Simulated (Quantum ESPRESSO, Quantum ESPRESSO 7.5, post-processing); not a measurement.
**GaN/AlN(110) interfaces: a series in the in-plane cubic lattice constant**

Aim: how the results for GaN/AlN(110) interfaces change with the in-plane cubic lattice constant.

Program: Quantum ESPRESSO 7.5. Level of theory: plane-wave DFT, LDA, GBRV ultrasoft pseudopotentials. Results are calculated unless marked as measured.

Most raw output is cut from this account.

## 1. Starting point

The structure is orthorhombic, space group Imm2 (No. 44). Conventional cell: a = 3.013 Å, b = 3.253 Å, c = 4.261 Å, α = 90.00°, β = 90.00°, γ = 90.00°. Ga has 4 N at 1.85 to 1.94 Å nearest. N has 4 Ga at 1.85 to 1.94 Å nearest. Farther neighbours and most contacts between anions are not listed.

Set-up: Each bulk cell keeps the common in-plane lattice and relaxes along the normal and in its atoms; the superlattice is stacked from these relaxed cells and held, so that both halves are the crystals whose edges are computed. Edges are hung on the mean electrostatic potential over one period in the middle of each half. Fermi-Dirac smearing of 0.002 Ry; edges are taken by band count, which loses its meaning where this level closes a crystal's gap.

Members 4.332, 4.367, 4.402 and 4.438 took the same steps and show in the table alone.

## 2. Variable-cell relaxation, 4.261 Å

What the set-up leaves free in this member is relaxed.

m0.first.relax.in

```
&control
  prefix = 'm0.first.relax'
  outdir = './out'
  pseudo_dir = './pseudo'
  nstep = 70
  forc_conv_thr = 0.0004
  calculation = 'vc-relax'
/
&system
  ibrav = 0
  nat = 4
  ntyp = 2
  ecutwfc = 48
  ecutrho = 240
  occupations = 'smearing'
  smearing = 'fd'
  degauss = 0.002
/
&electrons
  conv_thr = 1e-09
  mixing_beta = 0.4
  electron_maxstep = 120
/
&ions
/
&cell
  cell_dofree = 'z'
  press_conv_thr = 0.4
/
ATOMIC_SPECIES
  Ga  69.7230  ga_lda_v1.4.uspp.F.UPF
  N   14.0070  n_lda_v1.2.uspp.F.UPF
CELL_PARAMETERS angstrom
  4.26100000000000 0.00000000000000 0.00000000000000
  0.00000000000000 3.01298199463588 0.00000000000000
  0.00000000000000 0.00000000000000 3.25341795780782
ATOMIC_POSITIONS crystal
  Ga  0.000000000000 0.000000000000 0.000000000000
  N   0.250000000000 0.500000000000 0.000000000000
  Ga  0.500000000000 0.500000000000 0.500000000000
  N   0.750000000000 0.000000000000 0.500000000000
K_POINTS automatic
  3 4 4 0 0 0
```

On the command line:

```console
OMP_NUM_THREADS=1 mpirun -n 4 pw.x -nk 2 -in m0.first.relax.in > m0.first.relax.out
```

The job ended after 26 s (4 MPI ranks of Intel Xeon at 2.70GHz, shared host; peak memory 0.3 GiB; 1.7 min of CPU time).

The steps of the relaxation:

| step | energy less that of the first step (eV) | largest force (eV/Å) | volume (Å³) |
| --- | --- | --- | --- |
| 1 | 0.0000 | 0.9775 | 41.77 |
| 2 | -0.0542 | 0.2835 | 41.43 |
| 3 | -0.0614 | 0.0447 | 41.57 |
| 4 | -0.0625 | 0.0050 | 41.71 |
| 5 | -0.0626 | 0.0013 | 41.73 |
| 6 | -0.0624 | 0.0012 | 41.73 |

| cell as run | before | after | change |
| --- | --- | --- | --- |
| a (Å) | 4.261 | 4.261 | +0.0 % |
| b (Å) | 3.013 | 3.013 | +0.0 % |
| c (Å) | 3.253 | 3.251 | -0.1 % |
| volume (Å³/atom) | 10.44 | 10.43 | -0.1 % |

The atoms that moved most (Å, as changes of fractional coordinates times the final cell):

| atom | dx | dy | dz | length |
| --- | --- | --- | --- | --- |
| Ga3 | -0.032 | 0.000 | 0.000 | 0.032 |
| N4 | 0.032 | 0.000 | 0.000 | 0.032 |
| N2 | 0.032 | 0.000 | 0.000 | 0.032 |
| Ga1 | -0.032 | 0.000 | 0.000 | 0.032 |

The relaxed structure:

```cif
data_structure
_symmetry_space_group_name_H-M 'P 1'
_symmetry_Int_Tables_number 1
_cell_length_a 4.2610
_cell_length_b 3.0130
_cell_length_c 3.2508
_cell_angle_alpha 90.000
_cell_angle_beta 90.000
_cell_angle_gamma 90.000
_cell_volume 41.73
loop_
_atom_site_label
_atom_site_type_symbol
_atom_site_fract_x
_atom_site_fract_y
_atom_site_fract_z
_atom_site_occupancy
Ga1 Ga 0.99252 0.00000 0.00000 1
N2 N 0.25748 0.50000 0.00000 1
Ga3 Ga 0.49252 0.50000 0.50000 1
N4 N 0.75748 0.00000 0.50000 1
```

 The last row is no step: it is a fresh SCF in the final cell with a new plane-wave basis, +0 meV from the row before.

This step gave:

* free energy: -11842.5366 eV
* Fermi energy: 13.41 eV

## 3. SCF with pw.x, 4.261 Å

A bulk run at that cell gives the reference energy and levels.

m0.first.bulk.in

```
&control
  prefix = 'm0.first.bulk'
  outdir = './out'
  pseudo_dir = './pseudo'
  calculation = 'scf'
  tprnfor = .true.
/
&system
  ibrav = 0
  nat = 4
  ntyp = 2
  ecutwfc = 40
  ecutrho = 200
  occupations = 'smearing'
  smearing = 'fd'
  degauss = 0.002
  nbnd = 28
/
&electrons
  conv_thr = 1e-09
  mixing_beta = 0.4
  electron_maxstep = 120
/
ATOMIC_SPECIES
  Ga  69.7230  ga_lda_v1.4.uspp.F.UPF
  N   14.0070  n_lda_v1.2.uspp.F.UPF
CELL_PARAMETERS angstrom
  4.26100000000000 0.00000000000000 0.00000000000000
  0.00000000000000 3.01298199500000 0.00000000000000
  0.00000000000000 0.00000000000000 3.25080121700000
ATOMIC_POSITIONS crystal
  Ga  -0.007481059800 0.000000000000 0.000000000000
  N   0.257481443900 0.500000000000 0.000000000000
  Ga  0.492518151100 0.500000000000 0.500000000000
  N   0.757481464800 0.000000000000 0.500000000000
K_POINTS automatic
  6 8 8 0 0 0
```

On the command line:

```console
OMP_NUM_THREADS=1 mpirun -n 4 pw.x -nk 4 -in m0.first.bulk.in > m0.first.bulk.out
```

Elapsed: 14 s, on 4 MPI ranks; peak memory 0.32 GiB.

Read from the output:

| Item | Value |
| --- | --- |
| free energy | -11842.5089 eV |
| Fermi energy | 12.88 eV |
| valence top, on the run's zero | 12.30 eV |
| conduction bottom, on the run's zero | 14.27 eV |
| gap by band count | 1.973 eV |

## 4. Potential by pp.x, 4.261 Å

plot_num = 11 writes the bare and Hartree potential, from which vacuum levels or, in a crystal, the mean potential are read.

m0.first.bulk.pot.in

```
&inputpp
  prefix = 'm0.first.bulk'
  outdir = './out'
  filplot = 'm0.first.bulk.pot.dat'
  plot_num = 11
/
```

On the command line:

```console
OMP_NUM_THREADS=1 mpirun -n 4 pp.x -in m0.first.bulk.pot.in > m0.first.bulk.pot.out
```

Run time: 1.7 s. Hardware: 4 MPI ranks; peak memory 0.09 GiB.

Electrostatic potential energy of an electron; zero at the highest filled level of the SCF mesh. The potential energy, planar mean by z:

z (Å), potential energy, planar mean (eV) and a bar from the least value:
```
     0.00      -12.9 
     0.12      -12.2 ##
     0.24      -10.3 #######
     0.48       -5.2 #####################
     0.60       -3.2 ##########################
     0.72       -2.0 #############################
     0.84       -1.7 ##############################
     1.08       -4.1 ########################
     1.20       -6.5 #################
     1.32       -9.1 ##########
     1.44      -11.4 ####
     1.69      -12.7 
     1.81      -11.4 ####
     1.93       -9.1 ##########
     2.05       -6.5 #################
     2.29       -2.5 ############################
     2.41       -1.7 ##############################
     2.53       -2.0 #############################
     2.65       -3.2 ##########################
     2.89       -7.8 ##############
     3.01      -10.3 #######
     3.13      -12.2 ##
```

## 5. Variable-cell relaxation, 4.261 Å

System of this step: AlN, held at a = 4.261 Å in the (110) plane. Symmetry: Imm2, No. 44, orthorhombic system. The conventional cell has a = 3.013 Å, b = 3.087 Å, c = 4.261 Å, α = 90.00°, β = 90.00°, γ = 90.00°. Al has 4 N at 1.85 to 1.88 Å nearest. Nearest to N lie 4 Al at 1.85 to 1.88 Å. Farther neighbours and most contacts between anions are not listed.

m0.relax.in

```
&control
  prefix = 'm0.relax'
  outdir = './out'
  pseudo_dir = './pseudo'
  nstep = 70
  forc_conv_thr = 0.0004
  calculation = 'vc-relax'
/
&system
  ibrav = 0
  nat = 4
  ntyp = 2
  ecutwfc = 48
  ecutrho = 240
  occupations = 'smearing'
  smearing = 'fd'
  degauss = 0.002
/
&electrons
  conv_thr = 1e-09
  mixing_beta = 0.4
  electron_maxstep = 120
/
&ions
/
&cell
  cell_dofree = 'z'
  press_conv_thr = 0.4
/
ATOMIC_SPECIES
  Al  26.9815  al_lda_v1.uspp.F.UPF
  N   14.0070  n_lda_v1.2.uspp.F.UPF
CELL_PARAMETERS angstrom
  4.26100000000000 0.00000000000000 0.00000000000000
  0.00000000000000 3.01298199463588 0.00000000000000
  0.00000000000000 0.00000000000000 3.08680005350446
ATOMIC_POSITIONS crystal
  Al  0.000000000000 0.000000000000 0.000000000000
  N   0.250000000000 0.500000000000 0.000000000000
  Al  0.500000000000 0.500000000000 0.500000000000
  N   0.750000000000 0.000000000000 0.500000000000
K_POINTS automatic
  3 4 4 0 0 0
```

On the command line:

```console
OMP_NUM_THREADS=1 mpirun -n 4 pw.x -nk 2 -in m0.relax.in > m0.relax.out
```

Run time: 8.1 s. Hardware: 4 MPI ranks; peak memory 0.24 GiB.

Step by step:

| step | energy less that of the first step (eV) | largest force (eV/Å) | volume (Å³) |
| --- | --- | --- | --- |
| 1 | 0.0000 | 0.2803 | 39.63 |
| 2 | -0.0060 | 0.1239 | 39.76 |
| 3 | -0.0081 | 0.0020 | 39.93 |
| 4 | -0.0081 | 0.0000 | 39.94 |
| 5 | -0.0083 | 0.0001 | 39.94 |

| cell as run | before | after | change |
| --- | --- | --- | --- |
| a (Å) | 4.261 | 4.261 | +0.0 % |
| b (Å) | 3.013 | 3.013 | +0.0 % |
| c (Å) | 3.087 | 3.111 | +0.8 % |
| volume (Å³/atom) | 9.91 | 9.98 | +0.8 % |

The atoms that moved most (Å, as changes of fractional coordinates times the final cell):

| atom | dx | dy | dz | length |
| --- | --- | --- | --- | --- |
| N4 | 0.011 | 0.000 | 0.000 | 0.011 |
| Al1 | -0.011 | 0.000 | 0.000 | 0.011 |
| Al3 | -0.011 | 0.000 | 0.000 | 0.011 |
| N2 | 0.011 | 0.000 | 0.000 | 0.011 |

 The last row is no step: it is a fresh SCF in the final cell with a new plane-wave basis, -0 meV from the row before.

Numbers from this step:

| Quantity | Value |
| --- | --- |
| free energy | -735.1797 eV |
| Fermi energy | 9.150 eV |

## 6. Self-consistent run, 4.261 Å

m0.bulk.in

```
&control
  prefix = 'm0.bulk'
  outdir = './out'
  pseudo_dir = './pseudo'
  calculation = 'scf'
  tprnfor = .true.
/
&system
  ibrav = 0
  nat = 4
  ntyp = 2
  ecutwfc = 40
  ecutrho = 200
  occupations = 'smearing'
  smearing = 'fd'
  degauss = 0.002
  nbnd = 12
/
&electrons
  conv_thr = 1e-09
  mixing_beta = 0.4
  electron_maxstep = 120
/
ATOMIC_SPECIES
  Al  26.9815  al_lda_v1.uspp.F.UPF
  N   14.0070  n_lda_v1.2.uspp.F.UPF
CELL_PARAMETERS angstrom
  4.26100000000000 0.00000000000000 0.00000000000000
  0.00000000000000 3.01298199500000 0.00000000000000
  0.00000000000000 0.00000000000000 3.11065975600000
ATOMIC_POSITIONS crystal
  Al  -0.002578347400 0.000000000000 0.000000000000
  N   0.252578332900 0.500000000000 0.000000000000
  Al  0.497421665800 0.500000000000 0.500000000000
  N   0.752578348700 0.000000000000 0.500000000000
K_POINTS automatic
  6 8 8 0 0 0
```

On the command line:

```console
OMP_NUM_THREADS=1 mpirun -n 4 pw.x -nk 4 -in m0.bulk.in > m0.bulk.out
```

Wall time 7 s (4 MPI ranks); peak memory 0.25 GiB.

Read from the output:

```
free energy                          : -735.2016 eV
Fermi energy                         : 9.246 eV
valence top, on the run's zero       : 7.253 eV
conduction bottom, on the run's zero : 10.28 eV
gap by band count                    : 3.028 eV
```

## 7. Electrostatic potential, 4.261 Å

m0.bulk.pot.in

```
&inputpp
  prefix = 'm0.bulk'
  outdir = './out'
  filplot = 'm0.bulk.pot.dat'
  plot_num = 11
/
```

On the command line:

```console
OMP_NUM_THREADS=1 mpirun -n 4 pp.x -in m0.bulk.pot.in > m0.bulk.pot.out
```

Elapsed: 1.4 s, on 4 MPI ranks; peak memory 0.09 GiB.

Electrostatic potential energy of an electron; zero at the highest filled level of the SCF mesh. The potential energy, planar mean by z:

| z (Å) | potential energy, planar mean (eV) |
| --- | --- |
| 0.00 | -11.1 |
| 0.12 | -10.5 |
| 0.23 | -8.70 |
| 0.46 | -4.09 |
| 0.58 | -2.39 |
| 0.69 | -1.41 |
| 0.81 | -1.20 |
| 1.04 | -3.15 |
| 1.15 | -5.18 |
| 1.27 | -7.57 |
| 1.38 | -9.70 |
| 1.61 | -11.0 |
| 1.73 | -9.70 |
| 1.84 | -7.57 |
| 1.96 | -5.18 |
| 2.19 | -1.81 |
| 2.30 | -1.20 |
| 2.42 | -1.41 |
| 2.53 | -2.39 |
| 2.77 | -6.37 |
| 2.88 | -8.70 |
| 3.00 | -10.5 |

## 8. SCF with pw.x, 4.261 Å

The self-consistent run of this member.

System of this step: GaN/AlN(110) superlattice, 6 + 6 layers, a = 4.261 Å in the plane. The cell holds 24 atoms: 6 Ga, 12 N and 6 Al. Cell: a = 4.261 Å, b = 3.013 Å, c = 19.084 Å, α = 90.0°, β = 90.0°, γ = 90.0°. The structure's axis is c.

m0.scf.in

```
&control
  prefix = 'm0.scf'
  outdir = './out'
  pseudo_dir = './pseudo'
  calculation = 'scf'
  tprnfor = .true.
/
&system
  ibrav = 0
  nat = 24
  ntyp = 3
  ecutwfc = 40
  ecutrho = 200
  occupations = 'smearing'
  smearing = 'fd'
  degauss = 0.002
/
&electrons
  conv_thr = 1e-08
  mixing_beta = 0.4
  electron_maxstep = 160
  mixing_mode = 'TF'
  mixing_ndim = 12
/
ATOMIC_SPECIES
  Ga  69.7230  ga_lda_v1.4.uspp.F.UPF
  N   14.0070  n_lda_v1.2.uspp.F.UPF
  Al  26.9815  al_lda_v1.uspp.F.UPF
CELL_PARAMETERS angstrom
  4.26100000000000 0.00000000000000 0.00000000000000
  0.00000000000000 3.01298199500000 0.00000000000000
  0.00000000000000 0.00000000000000 19.08438291900000
ATOMIC_POSITIONS crystal
  Ga  -0.007481059800 0.000000000000 0.000000000000
  N   0.257481443900 0.500000000000 0.000000000000
  Ga  0.492518151100 0.500000000000 0.085169146700
  N   0.757481464800 0.000000000000 0.085169146700
  Ga  -0.007481059800 0.000000000000 0.170338293399
  N   0.257481443900 0.500000000000 0.170338293399
  Ga  0.492518151100 0.500000000000 0.255507440099
  N   0.757481464800 0.000000000000 0.255507440099
  Ga  -0.007481059800 0.000000000000 0.340676586798
  N   0.257481443900 0.500000000000 0.340676586798
  Ga  0.492518151100 0.500000000000 0.425845733498
  N   0.757481464800 0.000000000000 0.425845733498
  Al  -0.002578347400 0.000000000000 0.511014880198
  N   0.252578332900 0.500000000000 0.511014880198
  Al  0.497421665800 0.500000000000 0.592512400165
  N   0.752578348700 0.000000000000 0.592512400165
  Al  -0.002578347400 0.000000000000 0.674009920132
  N   0.252578332900 0.500000000000 0.674009920132
  Al  0.497421665800 0.500000000000 0.755507440099
  N   0.752578348700 0.000000000000 0.755507440099
  Al  -0.002578347400 0.000000000000 0.837004960066
  N   0.252578332900 0.500000000000 0.837004960066
  Al  0.497421665800 0.500000000000 0.918502480033
  N   0.752578348700 0.000000000000 0.918502480033
K_POINTS automatic
  4 6 1 0 0 0
```

On the command line:

```console
OMP_NUM_THREADS=1 mpirun -n 4 pw.x -nk 2 -in m0.scf.in > m0.scf.out
```

It took 3.9 min on 4 MPI ranks; peak memory 0.76 GiB.

This step gave:

* free energy: -37733.0715 eV
* Fermi energy: 11.76 eV

## 9. Potential by pp.x, 4.261 Å

m0.pot.in

```
&inputpp
  prefix = 'm0.scf'
  outdir = './out'
  filplot = 'm0.pot.dat'
  plot_num = 11
/
```

On the command line:

```console
OMP_NUM_THREADS=1 mpirun -n 4 pp.x -in m0.pot.in > m0.pot.out
```

Elapsed: 2.6 s, on 4 MPI ranks; peak memory 0.11 GiB; 6 s of CPU time.

The potential energy, planar mean oscillates, so the rows of the table below give means over windows of 1.59 Å about each position, cut where the curve ends. Its maxima inside the range that stand out by 2 % of the span (Å: eV): 0.8: -3.07, 2.4: -2.99, 4.0: -3.03, 5.7: -3.04, 7.3: -3.00, 8.9: -3.10, 10.5: -3.75, 12.1: -3.75, 13.7: -3.80, 15.2: -3.80, 16.8: -3.75, 18.2: -3.86. Its minima: 1.6: -14.1, 3.3: -14.1, 4.9: -14.2, 6.5: -14.1, 8.2: -14.2, 9.8: -13.6, 11.3: -13.6, 12.8: -13.6, 14.4: -13.7, 16.0: -13.6, 17.5: -13.6.

Electrostatic potential energy of an electron; zero at the Fermi level. Potential energy, planar mean against z; means over each step:

| z (Å) | potential energy, planar mean (eV) |
| --- | --- |
| 0.80 | -8.27 |
| 2.39 | -8.23 |
| 3.98 | -8.23 |
| 5.57 | -8.24 |
| 7.16 | -8.26 |
| 8.75 | -8.13 |
| 10.34 | -8.41 |
| 11.93 | -8.48 |
| 13.52 | -8.50 |
| 15.11 | -8.51 |
| 16.70 | -8.50 |
| 18.29 | -8.37 |

## 10. The line-up

Bulk edges are hung on the mean potential of each side.

Read from the output:

* mean potential in the stack, first crystal: 3.416 eV
* valence top over the bulk's mean potential, first crystal: 7.046 eV
* conduction bottom over the bulk's mean potential, first crystal: 9.019 eV
* slope of the running mean in the stack, first crystal: 6.77e-4 eV/Å
* period along the stack, first crystal: 3.251 Å
* mean potential in the stack, second crystal: 3.360 eV
* valence top over the bulk's mean potential, second crystal: 5.817 eV
* conduction bottom over the bulk's mean potential, second crystal: 8.845 eV
* slope of the running mean in the stack, second crystal: -0.001699 eV/Å
* period along the stack, second crystal: 3.111 Å

## 11. Variable-cell relaxation, 4.296 Å

System of this step: GaN, held at a = 4.296 Å in the (110) plane. Symmetry: Imm2, No. 44, orthorhombic system. The conventional cell has a = 3.038 Å, b = 3.239 Å, c = 4.296 Å, α = 90.00°, β = 90.00°, γ = 90.00°. Ga has 4 N at 1.86 to 1.94 Å nearest. Nearest to N lie 4 Ga at 1.86 to 1.94 Å. Farther neighbours and most contacts between anions are not listed.

m1.first.relax.in

```
&control
  prefix = 'm1.first.relax'
  outdir = './out'
  pseudo_dir = './pseudo'
  nstep = 70
  forc_conv_thr = 0.0004
  calculation = 'vc-relax'
/
&system
  ibrav = 0
  nat = 4
  ntyp = 2
  ecutwfc = 48
  ecutrho = 240
  occupations = 'smearing'
  smearing = 'fd'
  degauss = 0.002
/
&electrons
  conv_thr = 1e-09
  mixing_beta = 0.4
  electron_maxstep = 120
/
&ions
/
&cell
  cell_dofree = 'z'
  press_conv_thr = 0.4
/
ATOMIC_SPECIES
  Ga  69.7230  ga_lda_v1.4.uspp.F.UPF
  N   14.0070  n_lda_v1.2.uspp.F.UPF
CELL_PARAMETERS angstrom
  4.29600000000000 0.00000000000000 0.00000000000000
  0.00000000000000 3.03773073197741 0.00000000000000
  0.00000000000000 0.00000000000000 3.23852473336111
ATOMIC_POSITIONS crystal
  Ga  0.000000000000 0.000000000000 0.000000000000
  N   0.250000000000 0.500000000000 0.000000000000
  Ga  0.500000000000 0.500000000000 0.500000000000
  N   0.750000000000 0.000000000000 0.500000000000
K_POINTS automatic
  3 4 4 0 0 0
```

On the command line:

```console
OMP_NUM_THREADS=1 mpirun -n 4 pw.x -nk 2 -in m1.first.relax.in > m1.first.relax.out
```

Elapsed: 32 s, on 4 MPI ranks; peak memory 0.3 GiB; 2.1 min of CPU time.

The steps of the relaxation:

| step | energy less that of the first step (eV) | largest force (eV/Å) | volume (Å³) |
| --- | --- | --- | --- |
| 1 | 0.0000 | 0.7657 | 42.26 |
| 2 | -0.0348 | 0.2285 | 41.95 |
| 3 | -0.0391 | 0.0383 | 42.03 |
| 4 | -0.0399 | 0.0042 | 42.14 |
| 5 | -0.0399 | 0.0016 | 42.17 |
| 6 | -0.0395 | 0.0014 | 42.17 |

| cell as run | before | after | change |
| --- | --- | --- | --- |
| a (Å) | 4.296 | 4.296 | +0.0 % |
| b (Å) | 3.038 | 3.038 | +0.0 % |
| c (Å) | 3.239 | 3.231 | -0.2 % |
| volume (Å³/atom) | 10.57 | 10.54 | -0.2 % |

The atoms that moved most (Å, as changes of fractional coordinates times the final cell):

| atom | dx | dy | dz | length |
| --- | --- | --- | --- | --- |
| Ga3 | -0.025 | 0.000 | 0.000 | 0.025 |
| N2 | 0.025 | 0.000 | 0.000 | 0.025 |
| N4 | 0.025 | 0.000 | 0.000 | 0.025 |
| Ga1 | -0.025 | 0.000 | 0.000 | 0.025 |

The relaxed structure:

```cif
data_structure
_symmetry_space_group_name_H-M 'P 1'
_symmetry_Int_Tables_number 1
_cell_length_a 4.2960
_cell_length_b 3.0377
_cell_length_c 3.2313
_cell_angle_alpha 90.000
_cell_angle_beta 90.000
_cell_angle_gamma 90.000
_cell_volume 42.17
loop_
_atom_site_label
_atom_site_type_symbol
_atom_site_fract_x
_atom_site_fract_y
_atom_site_fract_z
_atom_site_occupancy
Ga1 Ga 0.99413 0.00000 0.00000 1
N2 N 0.25587 0.50000 0.00000 1
Ga3 Ga 0.49413 0.50000 0.50000 1
N4 N 0.75587 0.00000 0.50000 1
```

 The last row is no step: it is a fresh SCF in the final cell with a new plane-wave basis, +0 meV from the row before.

Read from the output:

```
free energy  : -11842.6164 eV
Fermi energy : 13.28 eV
```

## 12. Self-consistent run, 4.296 Å

m1.first.bulk.in

```
&control
  prefix = 'm1.first.bulk'
  outdir = './out'
  pseudo_dir = './pseudo'
  calculation = 'scf'
  tprnfor = .true.
/
&system
  ibrav = 0
  nat = 4
  ntyp = 2
  ecutwfc = 40
  ecutrho = 200
  occupations = 'smearing'
  smearing = 'fd'
  degauss = 0.002
  nbnd = 28
/
&electrons
  conv_thr = 1e-09
  mixing_beta = 0.4
  electron_maxstep = 120
/
ATOMIC_SPECIES
  Ga  69.7230  ga_lda_v1.4.uspp.F.UPF
  N   14.0070  n_lda_v1.2.uspp.F.UPF
CELL_PARAMETERS angstrom
  4.29600000000000 0.00000000000000 0.00000000000000
  0.00000000000000 3.03773073200000 0.00000000000000
  0.00000000000000 0.00000000000000 3.23126213400000
ATOMIC_POSITIONS crystal
  Ga  -0.005871192900 0.000000000000 0.000000000000
  N   0.255871393400 0.500000000000 0.000000000000
  Ga  0.494128505900 0.500000000000 0.500000000000
  N   0.755871293600 0.000000000000 0.500000000000
K_POINTS automatic
  6 8 8 0 0 0
```

On the command line:

```console
OMP_NUM_THREADS=1 mpirun -n 4 pw.x -nk 4 -in m1.first.bulk.in > m1.first.bulk.out
```

Run time: 17 s. Hardware: 4 MPI ranks; peak memory 0.32 GiB; 65 s of CPU time.

Read from the output:

| Property | Result |
| --- | --- |
| free energy | -11842.5894 eV |
| Fermi energy | 12.67 eV |
| valence top, on the run's zero | 12.07 eV |
| conduction bottom, on the run's zero | 14.06 eV |
| gap by band count | 1.998 eV |

(Part 1 of 3 ends here.)

[Logs are printed without paths, hosts, clocks, repeated set-up lines and the standing remarks that a program may print on its own settings, such as how far it seeks lower states.]

[Hosts, paths, dates, database ids (printed as entryN), source tags and the programs' standing remarks are cut or masked in the printed files.]

[Maps of the electrostatic potential energy from the unnamed code leave out the sawtooth potential of an applied field or a dipole correction, so their vacuum need not be flat; planar profiles and work functions include it.]
